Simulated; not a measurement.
Records of electronic-structure calculations.

```
Lattice dynamics of ZrSeS monolayer, Janus
1.0
     3.68533    0.00000    0.00000
    -1.84267    3.19159    0.00000
     0.00000    0.00000   30.00000
Zr S Se
1 1 1
Direct
  0.00000 0.00000 0.33493
  0.33333 0.66667 0.38126
  0.66667 0.33333 0.28048
# method: DFT PBEsol, scalar-relativistic, plane waves, PAW; PAW set soft_1
# program: unnamed code
# settings of one run: cutoff 420 eV, 12×12×1 k-mesh, 6×6×1 q-mesh, fixed occupations, PAW set soft 1
# cost: 6 runs, 34 min in all on 4 threads of Arm Neoverse V1, shared host (the runs of this entry)
# notes: Values taken over the cell’s volume include its vacuum. The program’s warnings: phonon interpolation lacks quadrupole term. In a sheet or slab the interpolated bending branch near Γ is rough, since the rotational sum rule isn’t imposed. The program warns that the interpolation holds no quadrupole term, so branches close to Γ can be off in this crystal. The PAW files were made for PBE and serve the other functionals too. The starting cell was built on a prototype and not taken from a measurement. These are harmonic frequencies at zero temperature: anharmonic shifts, linewidths and thermal expansion are left out.
# space group after relaxation (within 0.01 Å): P3m1
# area per atom: 3.92 Å²
# gap on the k-mesh: 0.573 eV
# highest optical mode at the zone centre (no LO-TO term): 319 cm⁻¹
# lowest optical zone-centre mode: 117 cm⁻¹
# largest Born charge (third of the trace): 5.01 e
# lowest mode on the q mesh (acoustic modes at Γ apart): 17.8 cm⁻¹
# highest frequency on the path or at a solved wavevector: 320 cm⁻¹
# zero-point energy per atom: 33.4 meV
# heat capacity at 300 K: 23.2 J/(mol atoms K)
# vibrational entropy at 300 K: 33.6 J/(mol atoms K)
# imaginary modes on the 6×6×1 q mesh: none
```

[Logs are printed without paths, hosts, clocks, repeated set-up lines and the standing remarks that a program may print on its own settings, such as how far it seeks lower states.]

[Hosts, paths, dates, database ids (printed as entryN), source tags and the programs' standing remarks are cut or masked in the printed files.]
